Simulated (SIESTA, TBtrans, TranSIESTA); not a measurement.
# Green-function transport: 4 layers of Pd in Ag(100), on the host's in-plane sites (relaxed at zero bias, lead layers held), part 2 of 4

Which level of theory is enough for the transmission of 4 layers of Pd in Ag(100), on the host's in-plane sites (relaxed at zero bias, lead layers held)? The current runs along the third cell vector; the first and last atoms are layers of the leads.

SIESTA 5.4.2, TranSIESTA 5.4.2 and TBtrans 5.4.2; PBE, numerical atomic orbitals (DZP), PseudoDojo norm-conserving files converted to PSML; other levels are named step by step (the session's first sound run).

So far. Step 2 (Relaxation with the leads held): The path lists 7 of the run's 8 geometries; the energy of the last one is missing from the table. From the first geometry to the last the energy changes by -0.0181 eV. Step 3 (The electrode): SIESTA lists orbital radii in bohr. The longest on the lead's atoms, 6.90 bohr, is 3.65 Å, so two such orbitals overlap up to 7.30 Å; the nearest atoms of layers two apart are 10.58 Å apart.

In doubt: a PseudoDojo file used here is known to give poor structures and forces, which bears on pressures, cells, forces and phonons.

### 4. Self-consistent junction, 0 V, case PBE, DZP

This step: PBE, numerical atomic orbitals (DZP), PseudoDojo norm-conserving files converted to PSML; open system by non-equilibrium Green functions (TranSIESTA 5.4.2).

System of this step: 4 layers of Pd in Ag(100), on the host's in-plane sites as built, then relaxed. The cell holds 16 atoms: 12 Ag and 4 Pd. Cell: a = 2.934 Å, b = 2.934 Å, c = 32.003 Å, α = 90.0°, β = 90.0°, γ = 90.0°. Regions: left electrode layer, 4 atoms (4 Ag); scattering region, 8 atoms (4 Ag and 4 Pd); right electrode layer, 4 atoms (4 Ag). The structure's axis is c.

The scattering region is made self-consistent with the leads attached; the density comes from a contour in the complex plane, and the charge is free to flow in or out.

DEV.fdf reads:

```
SystemLabel DEV
NumberOfAtoms 16
NumberOfSpecies 2
%block ChemicalSpeciesLabel
  1 47 Ag
  2 46 Pd
%endblock ChemicalSpeciesLabel
LatticeConstant 1.0 Ang
%block LatticeVectors
  2.934493 0.000000 0.000000
  0.000000 2.934493 0.000000
  0.000000 0.000000 32.002684
%endblock LatticeVectors
AtomicCoordinatesFormat Ang
%block AtomicCoordinatesAndAtomicSpecies
  0.000000 0.000000 1.037500 1
  1.467247 1.467247 3.112500 1
  0.000000 0.000000 5.187500 1
  1.467247 1.467247 7.262500 1
  -0.000001 -0.000001 9.333369 1
  1.467247 1.467246 11.371735 1
  0.000001 0.000001 13.266645 2
  1.467246 1.467246 15.092366 2
  0.000000 0.000000 16.910315 2
  1.467245 1.467245 18.736032 2
  -0.000088 -0.000088 20.631136 1
  1.467246 1.467246 22.669323 1
  0.000000 0.000000 24.740184 1
  1.467247 1.467247 26.815184 1
  0.000000 0.000000 28.890184 1
  1.467247 1.467247 30.965184 1
%endblock AtomicCoordinatesAndAtomicSpecies
XC.Functional GGA
XC.Authors PBE
PAO.BasisSize DZP
PAO.EnergyShift 0.01 Ry
PAO.SplitNorm 0.15
Mesh.Cutoff 300 Ry
ElectronicTemperature 300 K
Spin non-polarized
MaxSCFIterations 200
SCF.MustConverge true
SCF.DM.Tolerance 0.002
SCF.H.Tolerance 0.03 eV
TS.SCF.DM.Tolerance 0.0001
TS.SCF.H.Tolerance 2.205e-04 Ry
SCF.Mixer.Method Pulay
SCF.Mixer.Weight 0.05
SCF.Mixer.History 10
WriteMullikenPop 1
%block kgrid.MonkhorstPack
  10 0 0 0.0
  0 10 0 0.0
  0 0 2 0.0
%endblock kgrid.MonkhorstPack
%block TS.Elecs
  Left
  Right
%endblock TS.Elecs
%block TS.Elec.Left
  HS ELEC.TSHS
  DM-init bulk
  chemical-potential Left
  semi-inf-direction -A3
  electrode-position 1
  bulk true
  Eta 0.0001 eV
  Out-of-core true
  tbt.Out-of-core false
%endblock TS.Elec.Left
%block TS.Elec.Right
  HS ELEC.TSHS
  DM-init bulk
  chemical-potential Right
  semi-inf-direction +A3
  electrode-position end -1
  bulk true
  Eta 0.0001 eV
  Out-of-core true
  tbt.Out-of-core false
%endblock TS.Elec.Right
%block TS.ChemPots
  Left
  Right
%endblock TS.ChemPots
%block TS.ChemPot.Left
  mu V/2
  contour.eq
    begin
      C-Left
      T-Left
    end
%endblock TS.ChemPot.Left
%block TS.Contour.C-Left
  part circle
  from -110.0 eV + V/2 to -10 kT + V/2
  points 40
  method g-legendre
%endblock TS.Contour.C-Left
%block TS.Contour.T-Left
  part tail
  from prev to inf
  points 10
  method g-fermi
%endblock TS.Contour.T-Left
%block TS.ChemPot.Right
  mu -V/2
  contour.eq
    begin
      C-Right
      T-Right
    end
%endblock TS.ChemPot.Right
%block TS.Contour.C-Right
  part circle
  from -110.0 eV - V/2 to -10 kT - V/2
  points 40
  method g-legendre
%endblock TS.Contour.C-Right
%block TS.Contour.T-Right
  part tail
  from prev to inf
  points 10
  method g-fermi
%endblock TS.Contour.T-Right
TS.Elecs.Neglect.Principal true
TS.Contours.Eq.Pole 2.5 eV
%block TS.Contours.nEq
  neq
%endblock TS.Contours.nEq
%block TS.Contour.nEq.neq
  part line
  from -|V|/2 - 5 kT to |V|/2 + 5 kT
  delta 0.02 eV
  method mid-rule
%endblock TS.Contour.nEq.neq
Diag.ParallelOverK true
SaveElectrostaticPotential true
DM.UseSaveDM true
SolutionMethod transiesta
TS.Voltage 0 eV
TS.SCF.dQ.Converge false
TS.Contours.nEq.Eta 0.005 eV
```

Run with:

```
$ OMP_NUM_THREADS=1 mpirun -n 4 siesta DEV.fdf > dzp.scf0.out
```

The log of the run:

```text
[set-up: chosen lines alone; mixer, timer, moment and ruler lines and repeats of a warning are left out throughout]
                           *  WELCOME TO SIESTA  *
reinit: Reading from file DEV.fdf
reinit: System Label: DEV
Semicore shell(s) with  8 electrons included in the valence for Ag
Semicore shell(s) with  8 electrons included in the valence for Pd
# WARNING: This information might be incomplete!
siesta: System type = bulk
initatomlists: Number of atoms, orbitals, and projectors:     16   304   288
redata: Spin configuration                          = none
redata: Mesh Cutoff                                 =   300.0000 Ry
redata: Max. number of SCF Iter                     =      200
Total number of electrons:   300.000000
siesta: k-grid: Number of k-points = 116
Electrode: Left has very few k-points in the semi-infinite direction, at least 20 is recommended.
ts: Voltage                                         =    0.0000 Volts
ts: Electronic temperature                          =  300.000000 K
ts: Solution method                                 =    BTD
ts:           >> Electrodes <<
ts: >> Left
ts:   Semi-infinite direction for electrode         = negative wrt. E3
ts:   Chemical shift                                =    0.000000 eV
ts:   Electronic temperature                        =  300.000000 K
ts:   Bulk H, S in electrode region                 =    T
ts: >> Right
ts:   Semi-infinite direction for electrode         = positive wrt. E3
ts:   Chemical shift                                =    0.000000 eV
ts:   Electronic temperature                        =  300.000000 K
ts:   Bulk H, S in electrode region                 =    T
ts:            >> Residual contour <<
ts:    Number of poles                              =   16
ts:          >> Equilibrium contour <<
 Left principal cell is perfect!
 Right principal cell is perfect!
Attempting to read DM, EDM from TSDE file... Failed...
Attempting to read DM from file... Failed...
transiesta: Initialization run using siesta
InitMesh: MESH = 32 x 32 x 360 = 368640
InitMesh: Mesh cutoff (required, used) =   300.000   328.652 Ry
[...]
iscf     Eharris(eV)        E_KS(eV)     FreeEng(eV)     dDmax    Ef(eV) dHmax(eV)
   scf:    1   -62895.309875   -64543.631412   -64543.658550  1.297214 -1.426516417.389753
   scf:    2    27988.911572   -37079.931590   -37079.957861 16.115848 11.618690**********
   scf:    3   -63098.287072   -65253.509105   -65253.529184 16.309932 -1.109395103.887072
   scf:    4   -63891.015216   -64932.420500   -64932.445367  0.411413 -0.205677322.475281
   scf:    5   -65368.925460   -65324.567168   -65324.599565  0.267879 -1.107872 31.208448
   scf:    6   -64967.644345   -65203.231046   -65203.253833  0.226988 -1.101633190.350349
   scf:    7   -64293.957849   -65112.894540   -65112.901247  0.387752 -3.209606242.101917
   scf:    8   -65033.660690   -65307.637596   -65307.664071  0.230339 -2.127847103.581446
   scf:    9   -65279.968079   -65294.298118   -65294.323656  0.016124 -2.111583118.647804
   scf:   10   -65246.943043   -65271.745831   -65271.770233  0.031221 -2.178630139.198036
   scf:   11   -65330.961636   -65348.175726   -65348.204385  0.145699 -2.765062 15.758538
   scf:   12   -65349.105263   -65348.699333   -65348.729452  0.005777 -2.746370  9.999873
   scf:   13   -65341.511640   -65345.833289   -65345.859628  0.019751 -2.831530 29.564516
   scf:   14   -65340.171130   -65343.245312   -65343.271945  0.013430 -2.957833 40.045526
   scf:   15   -65329.894703   -65345.470639   -65345.500571  0.066844 -2.694292 28.970982
   scf:   16   -65347.591026   -65346.591635   -65346.621971  0.008027 -2.686660 24.760601
   scf:   17   -65346.397250   -65348.747736   -65348.778046  0.040910 -2.754346  8.727125
   scf:   18   -65347.642033   -65348.252622   -65348.281362  0.006682 -2.769535 14.110988
   scf:   19   -65349.152710   -65348.766077   -65348.796524  0.006936 -2.758441  8.476015
   scf:   20   -65348.957671   -65348.867188   -65348.898066  0.001882 -2.755805  6.847459
   scf:   21   -65349.109827   -65349.051611   -65349.083648  0.006579 -2.746242  1.187424
   scf:   22   -65348.956942   -65349.033123   -65349.065591  0.004341 -2.742462  2.676334
   scf:   23   -65348.285330   -65348.849730   -65348.880540  0.008550 -2.779198  7.476580
   scf:   24   -65349.090474   -65348.988420   -65349.019836  0.006055 -2.775974  4.343303
[... further lines left out ...]
ts-q:   147.657    75.651     0.424    75.651     0.405  0.137E+00
ts-scf:    5   -76452.456809   -76452.401810   -76452.401810  0.003352 -2.774411  3.080758
ts-q:   147.651    75.651     0.406    75.651     0.393  0.101E+00
ts-scf:    6   -76451.435285   -76451.914458   -76451.914458  0.007169 -2.774411  2.280757
ts-q:   147.652    75.651     0.365    75.651     0.361  0.288E-01
ts-scf:    7   -76449.553739   -76450.750071   -76450.750071  0.014524 -2.774411  0.692272
ts-q:   147.653    75.651     0.360    75.651     0.358  0.232E-01
ts-scf:    8   -76450.652102   -76450.701541   -76450.701541  0.003126 -2.774411  0.472553
ts-q:   147.643    75.651     0.322    75.651     0.328 -0.564E-01
ts-scf:    9   -76448.532323   -76449.642688   -76449.642688  0.015059 -2.774411  1.226648
ts-q:   147.645    75.651     0.333    75.651     0.336 -0.341E-01
ts-scf:   10   -76450.389149   -76450.017411   -76450.017411  0.004303 -2.774411  0.708770
ts-q:   147.635    75.651     0.322    75.651     0.333 -0.577E-01
ts-scf:   11   -76449.646311   -76449.837143   -76449.837143  0.004265 -2.774411  1.401787
ts-q:   147.643    75.651     0.345    75.651     0.347 -0.143E-01
ts-scf:   12   -76451.050519   -76450.449358   -76450.449358  0.008438 -2.774411  0.305835
ts-q:   147.646    75.651     0.348    75.651     0.351 -0.442E-02
ts-scf:   13   -76450.675540   -76450.563257   -76450.563257  0.001578 -2.774411  0.168127
ts-q:   147.646    75.651     0.347    75.651     0.349 -0.742E-02
ts-scf:   14   -76450.370573   -76450.466796   -76450.466796  0.000579 -2.774411  0.188062
ts-q:   147.647    75.651     0.351    75.651     0.351 -0.349E-03
ts-scf:   15   -76450.653865   -76450.561085   -76450.561085  0.001511 -2.774411  0.023338
ts-q:   147.647    75.651     0.351    75.651     0.351 -0.134E-03
ts-scf:   16   -76450.563879   -76450.562503   -76450.562503  0.000096 -2.774411  0.001373
SCF Convergence by DM+H criterion
max |DM_out - DM_in|         :     0.0000959887
max |H_out - H_in|      (eV) :     0.0013726834
     Q(TS) - Q(dev)          :    -0.0001338549
SCF cycle converged after 16 iterations
[...]
siesta: E_KS(eV) =           -65348.9869
[...]
Max    0.372642    constrained
[...]
Max    0.239984    constrained
[...]
transiesta: Charge distribution, target =    300.00000
Total charge                  [Q]  :    299.99987
Device                        [D]  :    147.64700
Left                          [E1] :    75.65120
Left                 / device [C1] :     0.35083
Right                         [E2] :    75.65120
Right                / device [C2] :     0.35082
Other                         [O]  :      0.34880
Excess charge                [dQ]  : -1.33855E-04
[...]
siesta: Final energy (eV):
siesta:  Band Struct. =   -9518.357934
siesta:       Kinetic =   22235.040624
siesta:       Hartree =   15457.509824
siesta:         Edftu =       0.000000
siesta:       Eso     =       0.000000
siesta:    Ext. field =       0.000000
siesta:         Exch. =   -9316.293468
siesta:         Corr. =    -544.016175
siesta:     Bulk bias =       0.000000
siesta:   Exch.-corr. =   -9860.309643
siesta:  Ion-electron =  -54438.876738
siesta:       Ion-ion =  -38742.351016
siesta:       Ekinion =       0.000000
siesta: D3 dispersion =       0.000000
siesta:         Total =  -65348.986949
ts:         E-dN  =       0.000000
ts:     Band Stru =   -4596.083700
ts:       Kinetic =   10710.006249
ts:      Ion-elec =  -54015.417918
ts:         Total =  -76450.562503
siesta:         Fermi =      -2.774411
siesta: Atomic forces (eV/Ang):
siesta:      1    0.000001    0.000001    0.001924
siesta:      2   -0.000002   -0.000002   -0.002645
siesta:      3    0.000000    0.000000   -0.059521
siesta:      4    0.000009    0.000009    0.371762
siesta:      5   -0.000005   -0.000006   -0.238879
siesta:      6   -0.000001    0.000003    0.005211
siesta:      7   -0.000005   -0.000007    0.047033
siesta:      8    0.000003    0.000003   -0.015572
siesta:      9   -0.000007   -0.000007    0.015599
siesta:     10   -0.000209   -0.000209   -0.046146
siesta:     11    0.000464    0.000463   -0.006505
siesta:     12   -0.000112   -0.000112    0.239984
siesta:     13    0.000012    0.000012   -0.372642
siesta:     14   -0.000003   -0.000003    0.059646
siesta:     15    0.000001    0.000001    0.002661
siesta:     16   -0.000001   -0.000001   -0.001912
siesta: ----------------------------------------
siesta:    Tot    0.000145    0.000146   -0.000000
[...]
WARNING: BASIS_ENTHALPY and BASIS_HARRIS_ENTHALPY files are deprecated. They will be removed in future releases.
[...]
Mulliken Atomic Populations:
Atom #   charge [q] valence [e]  Species
     1    -0.000000   19.000000  Ag
     2     0.000001   18.999999  Ag
     3     0.001099   18.998901  Ag
     4    -0.002118   19.002118  Ag
     5    -0.010353   19.010353  Ag
     6     0.172246   18.827754  Ag
     7    -0.177291   18.177291  Pd
     8     0.016484   17.983516  Pd
     9     0.016472   17.983528  Pd
    10    -0.177233   18.177233  Pd
    11     0.172201   18.827799  Ag
    12    -0.010359   19.010359  Ag
    13    -0.002116   19.002116  Ag
    14     0.001101   18.998899  Ag
    15     0.000001   18.999999  Ag
    16     0.000000   19.000000  Ag
--------------------
 Total     0.000134
[...]
Job completed
Job completed
```

It took 4.2 min on 4 MPI ranks of Arm Neoverse V1, shared host; peak memory 1 GiB.

This step gave:

```
orbitals                         : 304
excess charge of the open region : -1.34e-4 e
```

The open region is not held to a fixed charge; it ends 1.3e-4 electron under neutrality, which is small.

(Continued in part 3 of 4.)

[Logs are printed without paths, hosts, clocks, repeated set-up lines and the standing remarks that a program may print on its own settings, such as how far it seeks lower states.]

[Hosts, paths, dates, database ids (printed as entryN), source tags and the programs' standing remarks are cut or masked in the printed files.]

[The hand estimate by Mott's formula is printed only where it lies within 25 % of the full integral.]
